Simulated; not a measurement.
**KRbMg2P2: complex band structure**

Aim: relax a made-up compound, KRbMg2P2, and see how good a tunnel barrier it would be. It is built by putting Rb for part of the K in the KMgP structure of space group P4/nmm, with the volume rescaled by atomic radii. The parent structure comes from the Materials Project.

Program: an electronic-structure code. Level of theory: PBEsol DFT, plane waves, PAW files, in the first sound run; inputs show where later runs differ. Results are calculated unless marked as measured.

The structure was built from a prototype and need not be the compound's stable phase.

## 1. The structure

It takes space group P4mm (No. 99, tetragonal). The conventional cell has a = 4.506 Å, b = 4.506 Å, c = 7.640 Å, α = 90.00°, β = 90.00°, γ = 90.00°. Rb has 6 P at 3.45 to 4.16 Å and 4 Mg at 3.55 Å and 4 K at 3.84 Å nearest. Nearest to K lie 5 P at 3.45 to 3.48 Å and 4 Mg at 3.55 Å and 4 Rb at 3.84 Å. Nearest to Mg lie 4 P at 2.66 Å and 4 Mg at 3.19 Å and 2 K at 3.55 Å and 2 Rb at 3.55 Å. Nearest to P lie 4 Mg at 2.66 Å and 4 K at 3.45 Å and 2 Rb at 3.48 to 4.16 Å. Nearest to P lie 4 Mg at 2.66 Å and 4 Rb at 3.45 Å and 1 K at 3.48 Å. It derives from KMgP. Rb for part of the K in the KMgP structure of space group P4/nmm. Farther neighbours are not listed.

## 2. Cell and atoms at rest

The substituted atoms don't fit the parent's cell, so cell and atoms relax together. A small smearing keeps the run stable in case the gap closes on the way.

File input.yaml:

```yaml
crystal:
  lattice:
    - [4.5061981276, 0.0, 0.0]
    - [0.0, 4.5061981276, 0.0]
    - [0.0, 0.0, 7.6395645603]
  atoms:
    - { symbol: Rb, position: [0.0, 0.5, 0.35970633] }
    - { symbol: K, position: [0.5, 0.0, 0.64029367] }
    - { symbol: Mg, position: [0.0, 0.0, 0.0] }
    - { symbol: Mg, position: [0.5, 0.5, 0.0] }
    - { symbol: P, position: [0.0, 0.5, 0.81486241] }
    - { symbol: P, position: [0.5, 0.0, 0.18513759] }
kpoints:
  mp_grid: { grid: [6, 6, 4] }
scf:
  occupations: { method: gaussian, width: 0.03 }
hamiltonian:
  xc: pbesol
output:
  forces: true
  stress: true
relax:
  f_tol: 0.02
  max_steps: 60
  cell: {}
```

The run is started by

```bash
$ dft run input.yaml --threads 2 --pin off --max-ram 4096MiB --backend cpu --events-out ev --progress --plain --runs-dir out
```

Numbers of over 12 decimals in the logs are rounded to 6 here.

The log of the run:

```text
Engine: dft, x86_64-unknown-linux-gnu
Pseudopotentials: kind: paw
Pseudopotential: Rb, paw, valence charge 9, recommended cutoff 420 eV (normal), Rb.paw
Pseudopotential: K, paw, valence charge 9, recommended cutoff 420 eV (normal), K.paw
Pseudopotential: Mg, paw, valence charge 10, recommended cutoff 420 eV (normal), Mg.paw
Pseudopotential: P, paw, valence charge 5, recommended cutoff 420 eV (normal), P.paw
Functional definition: PBEsol
  exchange = pbesol_x
  correlation = pbesol_c
Crystal: 6 atoms, lattice volume = 155.128 Å³
Basis set: ecut = 420 eV, 3033 PW (Γ), exchange–correlation on 64×64×108 points (8 copies of the dense FFT grid, shifted against one another)
Bands: 30, of which v1, the nominal top of the filled ones, is band 24 counted from 1 (23 counted from 0)
Symmetry: 8 space group operations
Space group: P4mm (ITA 99), of the structure as read, at distance tolerance 5.4e-5 Å
k-points: 30 of 144 (time reversal used)
Non-local potential: Rb, projectors of the file, l = 0: 3, l = 1: 2, l = 2: 2
Non-local potential: K, projectors of the file, l = 0: 3, l = 1: 2, l = 2: 2
Non-local potential: Mg, projectors of the file, l = 0: 3, l = 1: 2, l = 2: 1
Non-local potential: P, projectors of the file, l = 0: 2, l = 1: 2, l = 2: 2
PAW form: soft (Blöchl's): semilocal exchange-correlation on the pseudo side does not see the compensation charge
PAW frozen core: Rb, regenerated for the run's functional, and the local potential with it (the file was generated under x = pbe(κ = 0.804, μ = 0.219515), c = pbe(β = 0.066725))
PAW frozen core: K, regenerated for the run's functional, and the local potential with it (the file was generated under x = pbe(κ = 0.804, μ = 0.219515), c = pbe(β = 0.066725))
PAW frozen core: Mg, regenerated for the run's functional, and the local potential with it (the file was generated under x = pbe(κ = 0.804, μ = 0.219515), c = pbe(β = 0.066725))
PAW frozen core: P, regenerated for the run's functional, and the local potential with it (the file was generated under x = pbe(κ = 0.804, μ = 0.219515), c = pbe(β = 0.066725))
PAW one-centre angular grid: Rb, 110 points (default); XC on 64 Gauss nodes
PAW one-centre angular grid: K, 110 points (default); XC on 64 Gauss nodes
PAW one-centre angular grid: Mg, 110 points (default); XC on 64 Gauss nodes
PAW one-centre angular grid: P, 110 points (default); XC on 64 Gauss nodes
Initial density: superposition of atomic densities (neutral atoms: chi_scale 0, normalization atom), corrected by the library's trained network
Initial wavefunctions: pseudopotential atomic-orbital guess
Functional: x = pbesol(κ = 0.804, μ = 0.123457), c = pbesol(β = 0.046)
SCF iter   1: F=—  HF=-10041.073918 eV  |F-HF|=—  |Δ(HF+E_count)|=         —  Δρ=2.92e-3  dr2=2.64e-2  ethr=1.77e-3  ⟨swp⟩=9.3  Hψ=4772  notcnv=0
preconditioner: auto → Resta (q_TF=auto, 2.244 Å⁻¹)  ε∞=3.1  [insulator: Δε(μ)=1.530 eV  Ē_g=10.865 eV  σ=0.030 eV  W_gap=1.00  n_scr=36 (ndim 8)  ℏωp=15.8 eV  f_vac=0.034  D(μ)=0.00/eV (n_scr^D=0)  ε∞_Penn≈3.1]
SCF iter   2: F=—  HF=-10041.064584 eV  |F-HF|=—  |Δ(HF+E_count)|=   9.33e-3  Δρ=1.25e-3  dr2=3.89e-3  ethr=5.51e-5  ⟨swp⟩=2.2  Hψ=1630  notcnv=0  defer=48
SCF iter   3: F=—  HF=-10041.063935 eV  |F-HF|=—  |Δ(HF+E_count)|=   6.50e-4  Δρ=3.52e-4  dr2=2.32e-4  ethr=8.11e-6  ⟨swp⟩=2.4  Hψ=1287  notcnv=0  defer=48
SCF iter   4: F=—  HF=-10041.063990 eV  |F-HF|=—  |Δ(HF+E_count)|=   5.58e-5  Δρ=9.36e-5  dr2=1.87e-5  ethr=4.84e-7  ⟨swp⟩=3.0  Hψ=1583  notcnv=0  defer=48
SCF iter   5: F=—  HF=-10041.063938 eV  |F-HF|=—  |Δ(HF+E_count)|=   5.21e-5  Δρ=2.76e-5  dr2=1.52e-6  ethr=3.89e-8  ⟨swp⟩=2.0  Hψ=1571  notcnv=0  defer=48
SCF iter   6: F=—  HF=-10041.063940 eV  |F-HF|=—  |Δ(HF+E_count)|=   1.49e-6  Δρ=1.13e-5  dr2=4.40e-7  ethr=3.17e-9  ⟨swp⟩=2.8  Hψ=1553  notcnv=0  defer=48
SCF iter   7: F=-10041.063940 eV  HF=-10041.063940 eV  |F-HF|=1.99e-8  |Δ(HF+E_count)|=   1.38e-7  Δρ=2.89e-6  dr2=1.98e-8  ethr=2.08e-10  ⟨swp⟩=3.6  Hψ=3421  notcnv=0
SCF 1 converged in 7 iterations: F = -10041.063940 eV  dr2 = 1.98e-8
  greatest PAW one-centre occupation: 1.000 electrons in one spin orbital (limit 2), on the Mg atom at site 3 (counted from 0), in its partial waves of l = 0
relax step   1: F+E_penalty+E_count = -10041.06393985 eV  Δ(F+E_penalty+E_count) = +0.000e0 eV  max|allowed force component| = 2.041e-1 eV/Å  Δτ_max = 0.0000 Å  P = -0.966 GPa  Ω = 155.128 Å³  (7 SCF iters, dr2 threshold 1.00e-7 eV, accepted)
Crystal: 6 atoms, lattice volume = 152.344 Å³
Basis set: ecut = 420 eV, 3001 PW (Γ), exchange–correlation on 64×64×108 points (8 copies of the dense FFT grid, shifted against one another)
Initial density: handed on by an earlier stage of this run
Initial wavefunctions: those handed on with the density
iter 1 solved again at ethr=7.01e-6 eV; its pass at ethr=3.10e-3 eV (dr2=3.37e-3 eV) is discarded
SCF iter   1: F=—  HF=-10041.085353 eV  |F-HF|=—  |Δ(HF+E_count)|=         —  Δρ=9.50e-4  dr2=3.36e-3  ethr=7.01e-6  ⟨swp⟩=2.1  Hψ=5706  notcnv=0
preconditioner: auto → Resta (q_TF=auto, 2.251 Å⁻¹)  ε∞=3.1  [insulator: Δε(μ)=1.639 eV  Ē_g=10.934 eV  σ=0.030 eV  W_gap=1.00  n_scr=36 (ndim 8)  ℏωp=15.9 eV  f_vac=0.026  D(μ)=0.00/eV (n_scr^D=0)  ε∞_Penn≈3.1]
SCF iter   2: F=—  HF=-10041.084576 eV  |F-HF|=—  |Δ(HF+E_count)|=   7.77e-4  Δρ=4.27e-4  dr2=4.54e-4  ethr=6.99e-6  ⟨swp⟩=2.0  Hψ=1113  notcnv=0
SCF iter   3: F=—  HF=-10041.084447 eV  |F-HF|=—  |Δ(HF+E_count)|=   1.30e-4  Δρ=1.46e-4  dr2=4.37e-5  ethr=9.45e-7  ⟨swp⟩=2.0  Hψ=1087  notcnv=0
SCF iter   4: F=—  HF=-10041.084450 eV  |F-HF|=—  |Δ(HF+E_count)|=   3.44e-6  Δρ=3.77e-5  dr2=5.05e-6  ethr=9.10e-8  ⟨swp⟩=2.0  Hψ=1246  notcnv=0
SCF iter   5: F=-10041.084450 eV  HF=-10041.084450 eV  |F-HF|=6.19e-8  |Δ(HF+E_count)|=   4.60e-7  Δρ=1.16e-5  dr2=2.89e-7  ethr=1.25e-9  ⟨swp⟩=5.7  Hψ=3405  notcnv=0
SCF 2 converged in 5 iterations: F = -10041.084450 eV  dr2 = 2.89e-7
  greatest PAW one-centre occupation: 1.000 electrons in one spin orbital (limit 2), on the Mg atom at site 2 (counted from 0), in its partial waves of l = 0
relax step   2: F+E_penalty+E_count = -10041.08444987 eV  Δ(F+E_penalty+E_count) = -2.051e-2 eV  max|allowed force component| = 7.210e-2 eV/Å  Δτ_max = 0.0290 Å  P = -0.084 GPa  Ω = 152.344 Å³  energy of the carried Pulay correction = +1.542e-4 eV  (5 SCF iters, dr2 threshold 6.00e-7 eV, accepted)
Crystal: 6 atoms, lattice volume = 151.712 Å³
Basis set: ecut = 420 eV, 2977 PW (Γ), exchange–correlation on 64×64×108 points (8 copies of the dense FFT grid, shifted against one another)
iter 1 solved again at ethr=3.27e-6 eV; its pass at ethr=3.10e-3 eV (dr2=1.57e-3 eV) is discarded
SCF iter   1: F=—  HF=-10041.087412 eV  |F-HF|=—  |Δ(HF+E_count)|=         —  Δρ=5.72e-4  dr2=1.64e-3  ethr=3.27e-6  ⟨swp⟩=3.0  Hψ=5114  notcnv=0
preconditioner: auto → Resta (q_TF=auto, 2.252 Å⁻¹)  ε∞=3.1  [insulator: Δε(μ)=1.644 eV  Ē_g=10.940 eV  σ=0.030 eV  W_gap=1.00  n_scr=36 (ndim 8)  ℏωp=16.0 eV  f_vac=0.029  D(μ)=0.00/eV (n_scr^D=0)  ε∞_Penn≈3.1]
SCF iter   2: F=—  HF=-10041.087034 eV  |F-HF|=—  |Δ(HF+E_count)|=   3.78e-4  Δρ=2.61e-4  dr2=2.41e-4  ethr=3.27e-6  ⟨swp⟩=2.0  Hψ=1322  notcnv=0
SCF iter   3: F=—  HF=-10041.086927 eV  |F-HF|=—  |Δ(HF+E_count)|=   1.08e-4  Δρ=8.61e-5  dr2=2.03e-5  ethr=5.02e-7  ⟨swp⟩=2.0  Hψ=1299  notcnv=0
SCF iter   4: F=—  HF=-10041.086924 eV  |F-HF|=—  |Δ(HF+E_count)|=   2.72e-6  Δρ=2.12e-5  dr2=1.26e-6  ethr=4.22e-8  ⟨swp⟩=2.1  Hψ=1297  notcnv=0
SCF iter   5: F=-10041.086924 eV  HF=-10041.086924 eV  |F-HF|=3.90e-8  |Δ(HF+E_count)|=   1.19e-7  Δρ=6.75e-6  dr2=9.14e-8  ethr=6.77e-10  ⟨swp⟩=5.0  Hψ=3271  notcnv=0
SCF 3 converged in 5 iterations: F = -10041.086924 eV  dr2 = 9.14e-8
relax step   3: F+E_penalty+E_count = -10041.08692417 eV  Δ(F+E_penalty+E_count) = -2.474e-3 eV  max|allowed force component| = 1.884e-2 eV/Å  Δτ_max = 0.0257 Å  P = +0.092 GPa  Ω = 151.712 Å³  energy of the carried Pulay correction = +1.896e-4 eV  (5 SCF iters, dr2 threshold 3.25e-7 eV, accepted)
[...]
relax step   4: F+E_penalty+E_count = -10041.08738629 eV  Δ(F+E_penalty+E_count) = -4.621e-4 eV  max|allowed force component| = 1.539e-2 eV/Å  Δτ_max = 0.0091 Å  P = +0.010 GPa  Ω = 152.334 Å³  energy of the carried Pulay correction = +1.548e-4 eV  (5 SCF iters, dr2 threshold 5.47e-8 eV, accepted)
Basis set: ecut = 420 eV, 2977 PW (Γ), exchange–correlation on 60×60×108 points (8 copies of the dense FFT grid, shifted against one another)
Initial wavefunctions: pseudopotential atomic-orbital guess (no wavefunctions were taken with the density)
iter 1 solved again at ethr=6.93e-8 eV; its pass at ethr=3.10e-3 eV (dr2=3.33e-5 eV) is discarded
SCF iter   1: F=—  HF=-10041.087208 eV  |F-HF|=—  |Δ(HF+E_count)|=         —  Δρ=1.58e-5  dr2=4.49e-8  ethr=6.93e-8  ⟨swp⟩=4.3  Hψ=7807  notcnv=0
preconditioner: auto → Resta (q_TF=auto, 2.251 Å⁻¹)  ε∞=3.1  [insulator: Δε(μ)=1.616 eV  Ē_g=10.934 eV  σ=0.030 eV  W_gap=1.00  n_scr=36 (ndim 8)  ℏωp=15.9 eV  f_vac=0.029  D(μ)=0.00/eV (n_scr^D=0)  ε∞_Penn≈3.1]
SCF iter   2: F=—  HF=-10041.087259 eV  |F-HF|=—  |Δ(HF+E_count)|=   5.08e-5  Δρ=8.14e-6  dr2=1.18e-8  ethr=9.36e-11  ⟨swp⟩=3.3  Hψ=2160  notcnv=0
SCF iter   3: F=—  HF=-10041.087259 eV  |F-HF|=—  |Δ(HF+E_count)|=   4.27e-7  Δρ=9.45e-7  dr2=1.03e-9  ethr=2.45e-11  ⟨swp⟩=2.4  Hψ=1556  notcnv=0
SCF iter   4: F=—  HF=-10041.087259 eV  |F-HF|=—  |Δ(HF+E_count)|=   1.99e-9  Δρ=2.98e-7  dr2=1.25e-10  ethr=2.14e-12  ⟨swp⟩=2.5  Hψ=1622  notcnv=0
SCF iter   5: F=-10041.087259 eV  HF=-10041.087259 eV  |F-HF|=7.28e-12  |Δ(HF+E_count)|=  3.38e-10  Δρ=7.52e-8  dr2=8.03e-12  ethr=1.00e-12  ⟨swp⟩=5.0  Hψ=3094  notcnv=0
SCF 5 converged in 5 iterations: F = -10041.087259 eV  dr2 = 8.03e-12
relax step   5: F+E_penalty+E_count = -10041.08725922 eV  Δ(F+E_penalty+E_count) = +1.271e-4 eV  max|allowed force component| = 1.538e-2 eV/Å  Δτ_max = 0.0000 Å  P = +0.009 GPa  Ω = 152.334 Å³  stress off target by 1.11e-2 GPa  SCF on the basis re-selected at this cell (its energy is not comparable with the rows above)  (5 SCF iters)
basis re-selected at this cell: Δ(F+E_penalty+E_count) = +1.271e-4 eV, ΔP = -0.001 GPa vs the last step (what re-selecting the basis moved, of the pressure what is left beyond the Pulay correction that the steps carried, after the strain that the cell walked since its last selection, with what the two solves' SCF thresholds leave and, on support functions, any second-order correction that the steps lacked; it is no measure of the basis error at this ecutwfc). The dense FFT grid was sized anew with the basis: this SCF ran on 30×30×54 points, the steps before it on 32×32×54, so part of this shift can come from that change (see relax.cell in the input reference). [rest of the remark cut]
SCF converged after 5 iterations
Free energy (F): -10041.087259 eV
Harris-Foulkes:  -10041.087259 eV  (|F-HF|=7.28e-12)
Internal energy: -10041.087259 eV  (E = F + TS)
E sigma→0 (E₀):  -10041.087259 eV
Fermi energy:    6.150499 eV
--- Per-component energies (eV) ---
  E_band       = -854.507369
  E_kinetic    = 739.240194
  E_local      = -4956.960400  (includes V_loc(G=0)·N_el)
  E_nonlocal   = 448.692867
  E_hartree    = 1773.966803
  E_xc         = -443.710628
  E_vxc        = -497.915018  (∫ρ·V_xc dr)
  E_paw        = -5001.342367  (= ΣΔE_a)
  E_vpaw       = -135.498547  (= ΣTr[D̂ρ^β])
  E_aug_tail   = -0.000005  (compensation charges beyond the density's cutoff)
  E_ewald      = -2601.415197
  E_core_change = 0.441473  (= ΣΔE_core)
  E_smearing   = -0.000000  (= −TS)
  E_closure    = 0.000000  (closes the sum)
  Σ components = -10041.087259   (vs F -10041.087259, Δ=0.00e0)
--- Forces (eV/Å), atoms counted from 1 ---
  atom   1  Rb     0.00000000     0.00000000    -0.00587865
  atom   2  K     -0.00000000    -0.00000000     0.01537854
  atom   3  Mg     0.00000000     0.00000000    -0.00084172
  atom   4  Mg    -0.00000000    -0.00000000    -0.00084172
  atom   5  P      0.00000000    -0.00000000    -0.01226335
  atom   6  P     -0.00000000     0.00000000     0.00444743
  max |Σ_I F_I| component: 5.34e-7 eV/Å
--- Stress (GPa, compression-positive) ---
        0.007844      -0.000000      -0.000000
       -0.000000       0.007844      -0.000000
       -0.000000      -0.000000       0.011095
  P = ⅓ Tr σ = 0.0089 GPa (0.089 kbar)
--- Relaxed structure (4 steps of the walk, 4 accepted, 1 SCFs on fresh bases) ---
  F+E_penalty+E_count = -10041.08725922 eV   max|allowed force component| = 1.538e-2 eV/Å   (the final SCF, on the basis selected at the relaxed cell)
  cell:  # Å, volume = 152.3341 Å³
    - [4.444488, 0, 0]
    - [0, 4.444488, 0.0]
    - [0, 0.0, 7.711763]
  atoms:
    - { symbol: Rb, position: [0, 0.5, 0.362030] }
    - { symbol: K, position: [0.5, 0, 0.647112] }
    - { symbol: Mg, position: [0, 0, -0.00195425] }
    - { symbol: Mg, position: [0.5, 0.5, -0.00195425] }
    - { symbol: P, position: [0, 0.5, 0.815138] }
    - { symbol: P, position: [0.5, 0, 0.179628] }
```

It took 13 s on 2 threads of Intel Xeon 6975P-C (Granite Rapids), shared host; peak memory 0.5 GiB.

Step by step:

```tsv
step	energy less that of the first step (eV)	largest force component (eV/Å)	pressure (GPa)	volume (Å³)
1	0.0000	0.2041	-0.97	155.13
2	-0.0205	0.0721	-0.08	152.34
3	-0.0230	0.0188	0.09	151.71
4	-0.0234	0.0154	0.01	152.33
5*	-0.0233	0.0154	0.01	152.33
```

Relaxation steps marked * repeat the geometry before them on a plane-wave basis chosen anew for their cell, so energy and pressure can jump there.

The run keeps the 8 symmetry operations that it works with, so distortions that break them were not tested.

```tsv
conventional cell, symmetrised	before	after	change
a (Å)	4.506	4.444	-1.4 %
b (Å)	4.506	4.444	-1.4 %
c (Å)	7.640	7.712	+0.9 %
volume (Å³/atom)	25.85	25.39	-1.8 %
```

The atoms that moved most (Å, as changes of fractional coordinates times the final cell):

```tsv
atom	dx	dy	dz	length
K2	0.000	0.000	0.053	0.053
P6	0.000	0.000	-0.042	0.042
Rb1	0.000	0.000	0.018	0.018
Mg3	0.000	0.000	-0.015	0.015
Mg4	0.000	0.000	-0.015	0.015
```

The relaxed structure:

```xyz
6
Lattice="4.4445 0.0000 0.0000 0.0000 4.4445 0.0000 0.0000 0.0000 7.7118" Properties=species:S:1:pos:R:3 pbc="T T T"
Rb    0.0000    2.2222    2.7919
K     2.2222    0.0000    4.9904
Mg    0.0000    0.0000   -0.0151
Mg    2.2222    2.2222   -0.0151
P     0.0000    2.2222    6.2861
P     2.2222    0.0000    1.3853
```

This step gave:

| Item | Value |
| --- | --- |
| free energy | -10041.0873 eV |
| Fermi energy | 6.150 eV |
| pressure | 0.008928 GPa |

The largest force component on a free atom ends at 0.015 eV/Å.

[end of part 1 of 2]

[Logs are printed without paths, hosts, clocks, repeated set-up lines and the standing remarks that a program may print on its own settings, such as how far it seeks lower states.]

[Hosts, paths, dates, database ids (printed as entryN), source tags and the programs' standing remarks are cut or masked in the printed files.]
